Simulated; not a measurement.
# A BP sheet with a F2 pair in every 14 sites: bands and core levels, part 2 of 3

What would XPS and angle-resolved spectra of a BP sheet with a F2 pair in every 14 sites look like?

DFT, PBEsol, plane-wave PAW, default files, scalar-relativistic (the session's first sound run).

So far, gap on the k-mesh (eV): step 2 (the plain sheet) 0.868.

In doubt: the core-hole state may not be the lowest (step 5), which bears on core levels.

### 4. Bands, DOS and potential (continued)

This run's widths, added to any smearing of the DOS itself: Gaussian 0.15 eV, Lorentzian 0.05 eV plus 0.05 an eV of depth. Intensity against binding energy, zero at the valence-band maximum; values in % of the maximum within 13 eV:

| binding energy (eV) | 21.2 eV | 100 eV | 1486.7 eV | 9251.7 eV |
| --- | --- | --- | --- | --- |
| -1 | 1.16 | 0.786 | 0.884 | 0.432 |
| 0 | 13.8 | 8.55 | 11.7 | 2.63 |
| 1 | 43.4 | 18.9 | 21.6 | 4.98 |
| 2 | 77.1 | 45.8 | 35.7 | 9.81 |
| 3 | 91.9 | 45.9 | 40.2 | 11.5 |
| 4 | 75.0 | 47.6 | 37.8 | 15.2 |
| 5 | 99.5 | 99.1 | 43.1 | 15.5 |
| 6 | 72.6 | 61.0 | 41.8 | 16.7 |
| 7 | 52.2 | 46.2 | 40.3 | 19.4 |
| 8 | 52.6 | 51.0 | 48.8 | 21.0 |
| 9 | 7.57 | 7.03 | 12.0 | 9.07 |
| 10 | 16.0 | 10.1 | 47.1 | 47.2 |
| 11 | 24.7 | 20.0 | 95.9 | 95.1 |
| 12 | - | 17.1 | 77.3 | 74.5 |
| 13 | - | 13.5 | 61.4 | 59.0 |
| 14 | - | 2.98 | 12.7 | 12.0 |
| 15 | - | 1.23 | 4.71 | 4.25 |
| 16 | - | 0.819 | 2.96 | 2.51 |
| 17 | - | 0.678 | 2.39 | 1.89 |
| 18 | - | 0.653 | 2.31 | 1.70 |
| 19 | - | 0.722 | 2.59 | 1.79 |
| 20 | - | 0.920 | 3.36 | 2.20 |
| 21 | - | 1.39 | 5.09 | 3.19 |
| 22 | - | 2.65 | 9.57 | 5.80 |
| 23 | - | 7.58 | 26.3 | 15.4 |
| 24 | - | 26.7 | 90.3 | 52.2 |
| 25 | - | 13.4 | 69.4 | 45.2 |
| 26 | - | 6.33 | 40.7 | 27.7 |
| 27 | - | 2.22 | 12.5 | 8.31 |

Maxima picked by a test of local sharpness, so broad peaks and shoulders can be missing; peaks within 0.45 eV of a curve's cut are left out. Valence peaks, by row:

| photon energy (eV) | binding energy (eV) | height (% of the maximum within 13 eV) | main shell | its share (%) |
| --- | --- | --- | --- | --- |
| 21.2 | 10.67 | 30.7 | B 2p | 71.35 |
| 21.2 | 7.772 | 55.17 | F 2p | 42.65 |
| 21.2 | 6.572 | 77.49 | F 2p | 59.44 |
| 21.2 | 5.022 | 100 | F 2p | 59.19 |
| 21.2 | 4.072 | 76.05 | B 2p | 51.45 |
| 21.2 | 3.222 | 95.28 | B 2p | 65.75 |
| 21.2 | 2.822 | 94.64 | B 2p | 62.3 |
| 21.2 | 1.722 | 83.41 | B 2p | 57.62 |
| 21.2 | 0.6219 | 43.63 | B 2p | 64.07 |
| 100 | 24.07 | 27.19 | F 2s | 94.6 |
| 100 | 10.82 | 20.48 | P 3s | 50.85 |
| 100 | 7.972 | 51.55 | F 2p | 60 |
| 100 | 6.572 | 75.23 | F 2p | 79.27 |
| 100 | 5.022 | 100 | F 2p | 85.81 |
| 100 | 2.822 | 49.23 | F 2p | 50.89 |
| 100 | 1.822 | 51.57 | F 2p | 58.51 |
| 100 | 0.6219 | 20 | P 3p | 74.71 |
| 1487 | 25.27 | 72.76 | F 2s | 96.32 |
| 1487 | 24.12 | 92.81 | F 2s | 98.44 |
| 1487 | 10.77 | 100 | P 3s | 89.07 |
| 1487 | 7.822 | 51.02 | P 3p | 31.79 |
| 1487 | 6.572 | 47.9 | F 2p | 29.32 |
| 1487 | 5.972 | 41.96 | P 3p | 33.13 |
| 1487 | 5.022 | 43.28 | F 2p | 38.45 |
| 1487 | 4.022 | 38.34 | P 3p | 50.44 |
| 1487 | 3.272 | 42.49 | P 3p | 72.26 |
| 1487 | 2.822 | 41.1 | P 3p | 70.78 |
| 1487 | 1.822 | 38.44 | P 3p | 69.17 |
| 1487 | 0.6219 | 26.21 | P 3p | 90.5 |
| 9252 | 25.32 | 49.04 | F 2s | 95.44 |
| 9252 | 24.12 | 53.9 | F 2s | 98.3 |
| 9252 | 10.77 | 100 | P 3s | 95.67 |
| 9252 | 7.522 | 22.97 | P 3s | 54.73 |
| 9252 | 6.622 | 20.26 | P 3s | 56.78 |
| 9252 | 5.972 | 16.79 | P 3s | 61.67 |
| 9252 | 4.972 | 15.58 | P 3s | 65.1 |
| 9252 | 4.022 | 15.48 | P 3s | 66.09 |
| 9252 | 3.322 | 12.7 | P 3s | 48.66 |
| 9252 | 1.822 | 11 | P 3s | 48.63 |
| 9252 | 0.6219 | 5.686 | P 3p | 71.47 |

From the valence-band maximum. Table of planar mean, electrostatic potential by z:

z (Å), planar mean, electrostatic potential (eV) and a bar from the least value:
```
      0.0        5.7 ##############################
      0.5        5.7 ##############################
      1.0        5.6 ##############################
      1.5        5.6 ##############################
      2.0        5.6 ##############################
      2.5        5.6 ##############################
      3.0        5.6 ##############################
      3.5        5.6 ##############################
      4.0        5.6 ##############################
      4.5        5.6 ##############################
      5.0        5.6 ##############################
      5.5        5.6 ##############################
      6.0        5.5 #############################
      6.5        4.6 ############################
      7.0        4.0 ############################
      7.5        2.7 ##########################
      8.0       -4.8 ################
      8.5      -17.5 
      9.0      -14.0 ####
      9.5       -1.4 #####################
     10.0        3.7 ###########################
     10.5        4.3 ############################
     11.0        5.0 #############################
     11.5        5.8 ##############################
     12.0        5.9 ##############################
     12.5        5.9 ##############################
     13.0        5.9 ##############################
     13.5        5.9 ##############################
     14.0        5.9 ##############################
     14.5        5.9 ##############################
     15.0        5.9 ##############################
     15.5        5.9 ##############################
     16.0        5.9 ##############################
     16.5        5.9 ##############################
     17.0        5.8 ##############################
```

The intensity has structure finer than the step of the table below, so its rows give means over 1 eV, whole bins alone (the curve runs from -27.3 to 1.45 eV). Peaks (eV: height): F K -5.0: 100.0; F K, E along x -5.5: 136; F K, E along y -6.5: 113, -4.9: 152, -1.7: 45.6; F K, E along z -7.8: 121; P K-beta -3.0: 100.0.

Shapes are the site's partial DOS without matrix elements, which overweights lines from ligand s bands. Table of intensity by emission energy less the core level's binding energy, zero at the valence-band maximum; means over each step; 7 of 13 lines; values in % of the unpolarised maximum:

| emission energy less the core level's binding energy (eV) | F K | F K, E along x | F K, E along y | F K, E along z | P K-beta | P K-beta, E along x | P K-beta, E along y |
| --- | --- | --- | --- | --- | --- | --- | --- |
| -26 | 0.578 | 0.0787 | 0.149 | 1.51 | 1.34 | 0.260 | 0.430 |
| -25 | 0.815 | 0.0872 | 0.184 | 2.17 | 1.57 | 0.342 | 0.537 |
| -24 | 0.723 | 0.0966 | 0.166 | 1.91 | 0.875 | 0.424 | 0.502 |
| -23 | 0.369 | 0.108 | 0.137 | 0.862 | 0.529 | 0.372 | 0.406 |
| -22 | 0.235 | 0.121 | 0.135 | 0.451 | 0.420 | 0.366 | 0.385 |
| -21 | 0.214 | 0.137 | 0.147 | 0.358 | 0.406 | 0.403 | 0.416 |
| -20 | 0.224 | 0.157 | 0.166 | 0.349 | 0.432 | 0.464 | 0.474 |
| -19 | 0.251 | 0.181 | 0.191 | 0.380 | 0.486 | 0.548 | 0.558 |
| -18 | 0.294 | 0.212 | 0.224 | 0.445 | 0.570 | 0.666 | 0.676 |
| -17 | 0.358 | 0.252 | 0.268 | 0.556 | 0.697 | 0.839 | 0.850 |
| -16 | 0.460 | 0.305 | 0.328 | 0.747 | 0.900 | 1.11 | 1.13 |
| -15 | 0.645 | 0.378 | 0.416 | 1.14 | 1.28 | 1.64 | 1.66 |
| -14 | 1.18 | 0.487 | 0.584 | 2.47 | 2.32 | 3.08 | 3.12 |
| -13 | 3.00 | 0.688 | 1.01 | 7.30 | 5.57 | 7.70 | 7.78 |
| -12 | 5.19 | 1.04 | 1.68 | 12.8 | 9.05 | 12.9 | 12.9 |
| -11 | 6.59 | 1.64 | 2.58 | 15.6 | 9.51 | 13.4 | 13.6 |
| -10 | 5.19 | 2.30 | 2.71 | 10.6 | 7.64 | 10.4 | 10.6 |
| -9 | 10.3 | 4.44 | 5.18 | 21.3 | 13.8 | 18.7 | 19.0 |
| -8 | 45.3 | 17.4 | 16.8 | 102 | 43.6 | 59.9 | 60.1 |
| -7 | 65.7 | 40.4 | 61.9 | 94.7 | 48.9 | 65.3 | 68.7 |
| -6 | 86.9 | 115 | 85.1 | 60.3 | 50.2 | 68.3 | 70.7 |
| -5 | 90.5 | 114 | 129 | 28.0 | 53.7 | 74.4 | 72.1 |
| -4 | 41.3 | 55.8 | 55.5 | 12.6 | 71.8 | 85.7 | 87.4 |
| -3 | 27.2 | 44.6 | 30.2 | 6.87 | 97.3 | 88.6 | 89.5 |
| -2 | 25.0 | 33.7 | 35.6 | 5.77 | 91.8 | 65.7 | 61.5 |
| -1 | 9.99 | 11.9 | 14.2 | 3.88 | 79.1 | 35.1 | 31.1 |
| 0 | 2.42 | 2.55 | 2.52 | 2.19 | 41.0 | 8.86 | 8.08 |

Sums over each group's atoms; left-over states aren't shared out by site. Site centres, by row:

| group | element | shell | occupied states | centre of occupied part (eV) | centre up to the window's top (eV) |
| --- | --- | --- | --- | --- | --- |
| centre | F | 2s | 3.683 | -23.26 | -22.76 |
| centre | F | 2p | 11.03 | -5.829 | -5.634 |
| centre | P | 3s | 3.36 | -10.76 | -8.405 |
| centre | P | 3p | 9.251 | -4.52 | -3.092 |
| centre | B | 2s | 0.8057 | -10.58 | -7.761 |
| centre | B | 2p | 2.357 | -7.273 | -5.412 |
| next shell | B | 2s | 5.319 | -8.91 | -6.358 |
| next shell | B | 2p | 16.08 | -4.791 | -2.614 |
| far | P | 3s | 4.345 | -10.78 | -8.017 |
| far | P | 3p | 12.92 | -4.023 | -2.809 |

Window up to 4.6 eV. Shell moments, by row:

| element | shell | occupied states an atom | centre of occupied part (eV) | rms width of occupied part (eV) | centre up to the window's top (eV) | rms width up to the window's top (eV) |
| --- | --- | --- | --- | --- | --- | --- |
| F | 2s | 1.841 | -23.26 | 4.707 | -22.76 | 5.885 |
| F | 2p | 5.514 | -5.829 | 2.539 | -5.634 | 2.826 |
| P | 3s | 1.101 | -10.77 | 2.988 | -8.183 | 6.208 |
| P | 3p | 3.167 | -4.23 | 3.351 | -2.929 | 4.131 |
| B | 2s | 0.875 | -9.13 | 3.736 | -6.543 | 6.153 |
| B | 2p | 2.634 | -5.108 | 4.006 | -2.928 | 4.968 |

Broadened DOS, unweighted empty DOS against E, zero at the valence-band maximum; read off at these points:

| E (eV) | broadened DOS, unweighted empty DOS (states/eV/cell) |
| --- | --- |
| -0.95 | 0 |
| -0.75 | 0 |
| -0.45 | 0 |
| -0.25 | 2.8e-4 |
| -0.05 | 0.00580 |
| 0.25 | 0.168 |
| 0.45 | 0.746 |
| 0.65 | 1.85 |
| 0.95 | 2.70 |
| 1.15 | 2.07 |
| 1.35 | 1.46 |
| 1.65 | 1.99 |
| 1.85 | 2.66 |
| 2.05 | 3.07 |
| 2.35 | 3.33 |
| 2.55 | 3.12 |
| 2.75 | 3.20 |
| 3.05 | 4.88 |
| 3.25 | 5.84 |
| 3.45 | 5.95 |
| 3.75 | 6.52 |
| 3.95 | 7.42 |

The spectra weight each projected shell by its atomic cross section (Dirac–Hartree–Slater) and angular factor, for unpolarised light with the analyser at 90° from the beam. Broadening, on top of any smearing of the DOS itself: a Gaussian of 0.15 eV and a Lorentzian of 0.05 eV plus 0.05 times the binding energy (full widths), Fermi edge at 77 K. Each atom is damped by exp[−depth/(λ cos θ)], θ = 60° from the normal, λ from the universal curve. Curves are cut 10 eV under the photon energy, above any shell that the free atom's threshold puts out of reach, or at the lower edge of the window: 11.2 eV at 21.2 eV, 27.4 eV at 100 eV, 27.4 eV at 1486.7 eV and 27.4 eV at 9251.7 eV. Dipole terms alone, which is rough above 3 keV; no background, satellites or final-state effects.

How the area divides among the shells (%):

| shell | 21.2 eV | 100 eV | 1486.7 eV | 9251.7 eV |
| --- | --- | --- | --- | --- |
| F 2s | 0.0 | 11.7 | 32.4 | 30.8 |
| F 2p | 32.3 | 51.2 | 6.9 | 1.0 |
| P 3s | 0.5 | 6.9 | 36.2 | 59.8 |
| P 3p | 14.7 | 19.1 | 18.8 | 5.0 |
| B 2s | 6.0 | 6.9 | 5.5 | 3.3 |
| B 2p | 46.5 | 4.3 | 0.2 | 0.0 |

The largest force component on a free atom is 0.044 eV/Å, a little over the usual target of 0.03 eV/Å. The starting moments died away, so the state found is non-magnetic.

### 5. Core holes

XPS shifts tell sites apart. Each chosen atom gets a core hole in a self-consistent pass of its own.

Contents of input.yaml:

```yaml
crystal:
  lattice:
    - [8.025, 2.7799415461, 0.0]
    - [-6.42, 5.5598830923, 0.0]
    - [0.0, 0.0, 17.3953647229]
  atoms:
    - { symbol: F_h, position: [0.0820594601, 0.8574313365, 0.6123230448], spin: 0.3 }
    - { symbol: P, position: [0.0956493787, 0.6194389976, 0.5032720449], spin: 0.3 }
    - { symbol: B, position: [0.9075223677, 0.3826976504, 0.502375199] }
    - { symbol: B, position: [0.3318664582, 0.6669157977, 0.4986558871] }
    - { symbol: P, position: [0.6672170445, 0.3334761206, 0.5012990085] }
    - { symbol: P, position: [0.9541926158, 0.1912534697, 0.4980489212] }
    - { symbol: P, position: [0.5251789593, 0.9070237114, 0.4985960868] }
    - { symbol: P_h, position: [0.3802078714, 0.4769767265, 0.4923973003] }
    - { symbol: B_h, position: [0.4808822543, 0.0990142054, 0.495424331] }
    - { symbol: P, position: [0.2342471254, 0.0420666867, 0.4792643101], spin: 0.3 }
    - { symbol: P_h, position: [0.8092766448, 0.7606597303, 0.5006450172], spin: 0.3 }
    - { symbol: B, position: [0.7613079308, 0.9509031307, 0.4990981294] }
    - { symbol: B_h, position: [0.0549435549, 0.8197188899, 0.5342665449], spin: 0.3 }
    - { symbol: B_h, position: [0.6204461746, 0.5260776967, 0.4975588059] }
    - { symbol: B, position: [0.1914380588, 0.2415252897, 0.4926246976] }
    - { symbol: F_h, position: [0.2001913245, -0.0057751418, 0.3895342861], spin: 0.3 }
magnetization:
  spin_polarized: true
kpoints:
  mp_grid: { grid: [6, 6, 1] }
scf:
  occupations: { method: fermi_dirac, width: 0.03 }
  n_extra_bands: 13
hamiltonian:
  xc: pbesol
  pseudopotentials: { kind: paw }
output:
  forces: true
  write_potential: true
  volumetric_format: []
  core_levels:
    shells: { F_h: "1s", B_h: "1s", P_h: "2p" }
    counted_from: conduction_bottom
efield:
  axis: 3
  dipole_correction: true
```

Started as:

```sh
dft run input.yaml --threads 8 --pin off --max-ram 12288MiB --backend cpu --events-out ev --progress --plain --runs-dir out
```

It took 6.8 min on 8 threads of Arm Neoverse V2, shared host; peak memory 3.5 GiB; 53 min of CPU time.

Each level is the free energy with the hole less that without it. The electron stays in the lowest empty state, so these are excitation energies, not binding energies. The hole's nearest image is 8.5 Å away.

| atom | region | shell | level (eV) | shift (eV) | potential at nucleus, shift (V) | j lines (eV) | doubts |
| --- | --- | --- | --- | --- | --- | --- | --- |
| F1 | centre | 1s | 681.59 | -0.59 | -1.23 | - | seeded moment not kept, stability check not made |
| P8 | far | 2p | 129.08 | +0.40 | +0.30 | 129.66 / 128.79 | seeded moment not kept, stability check not made |
| B9 | next shell | 1s | 186.03 | -0.20 | -0.04 | - | stability check not made |
| P11 | centre | 2p | 128.68 | +0.00 | +0.00 | 129.27 / 128.39 | seeded moment not kept, stability check not made |
| B13 | centre | 1s | 187.74 | +1.52 | +0.88 | - | seeded moment not kept, stability check not made |
| B14 | next shell | 1s | 186.22 | +0.00 | +0.00 | - | stability check not made |
| F16 | centre | 1s | 682.17 | +0.00 | +0.00 | - | stability check not made |

Levels of p, d and f shells are means over their two j lines, weighted by degeneracy; the splitting comes from the atom's own solve. Shifts count from the last listed atom of each element. With the electron kept in the cell, its attraction to the hole differs by site and enters these shifts. A higher potential at the nucleus binds core electrons more tightly, so that column is a rough initial-state shift.

The F 1s lines of the listed atoms alone (other atoms of the cell aren't counted), as Gaussians 0.3 eV wide, no depth weighting. Intensity against F 1s level; read off at these points:

F 1s level (eV), intensity (%) and a bar:
```
   681.00          0 
   681.10          0 
   681.20          1 
   681.30          8 ##
   681.40         34 ##########
   681.50         79 ########################
   681.59        100 ##############################
   681.60         99 ##############################
   681.70         68 ####################
   681.80         26 ########
   681.90         15 #####
   682.00         40 ############
   682.10         85 #########################
   682.17        100 ##############################
   682.20         98 #############################
   682.30         61 ##################
   682.40         21 ######
   682.50          4 #
   682.60          0 
   682.70          0 
   682.80          0
```

The P 2p lines of the listed atoms alone (other atoms of the cell aren't counted), as Gaussians 0.5 eV wide, no depth weighting. The intensity by P 2p level; read off at these points:

| P 2p level (eV) | intensity (%) |
| --- | --- |
| 127.4 | 0.00139 |
| 127.5 | 0.0111 |
| 127.6 | 0.0727 |
| 127.7 | 0.375 |
| 127.8 | 1.57 |
| 127.9 | 5.23 |
| 128.0 | 14.0 |
| 128.1 | 30.2 |
| 128.2 | 52.7 |
| 128.3 | 75.6 |
| 128.4 | 91.5 |
| 128.5 | 98.4 |
| 128.6 | 100.0 |
| 128.7 | 98.9 |
| 128.8 | 93.3 |
| 128.9 | 81.5 |
| 129.0 | 67.4 |
| 129.1 | 57.2 |
| 129.2 | 52.8 |
| 129.3 | 51.6 |
| 129.4 | 50.8 |
| 129.5 | 50.1 |
| 129.6 | 48.3 |
| 129.7 | 43.0 |
| 129.8 | 33.2 |
| 129.9 | 21.4 |
| 130.0 | 11.2 |
| 130.1 | 4.76 |
| 130.2 | 1.61 |
| 130.3 | 0.443 |
| 130.4 | 0.0967 |
| 130.5 | 0.0170 |
| 130.6 | 0.00240 |

The B 1s lines of the listed atoms alone (other atoms of the cell aren't counted), as Gaussians 0.3 eV wide, no depth weighting. The intensity by B 1s level; read off at these points:

| B 1s level (eV) | intensity (%) |
| --- | --- |
| 185.40 | 3.7e-4 |
| 185.60 | 0.244 |
| 185.80 | 13.9 |
| 186.00 | 79.8 |
| 186.13 | 99.9 |
| 186.20 | 93.1 |
| 186.40 | 27.1 |
| 186.60 | 0.883 |
| 186.80 | 0.00258 |
| 187.00 | 0 |
| 187.20 | 0.00811 |
| 187.40 | 1.84 |
| 187.60 | 36.0 |
| 187.74 | 67.2 |
| 187.80 | 60.8 |
| 188.00 | 8.76 |
| 188.20 | 0.109 |
| 188.40 | 1.2e-4 |

The starting moments have collapsed: the run ends non-magnetic.

[end of part 2 of 3]

[Logs are printed without paths, hosts, clocks, repeated set-up lines and the standing remarks that a program may print on its own settings, such as how far it seeks lower states.]

[Hosts, paths, dates, database ids (printed as entryN), source tags and the programs' standing remarks are cut or masked in the printed files.]

[Maps of the electrostatic potential energy from the program leave out the sawtooth potential of an applied field or a dipole correction, so their vacuum need not be flat; work functions include it.]
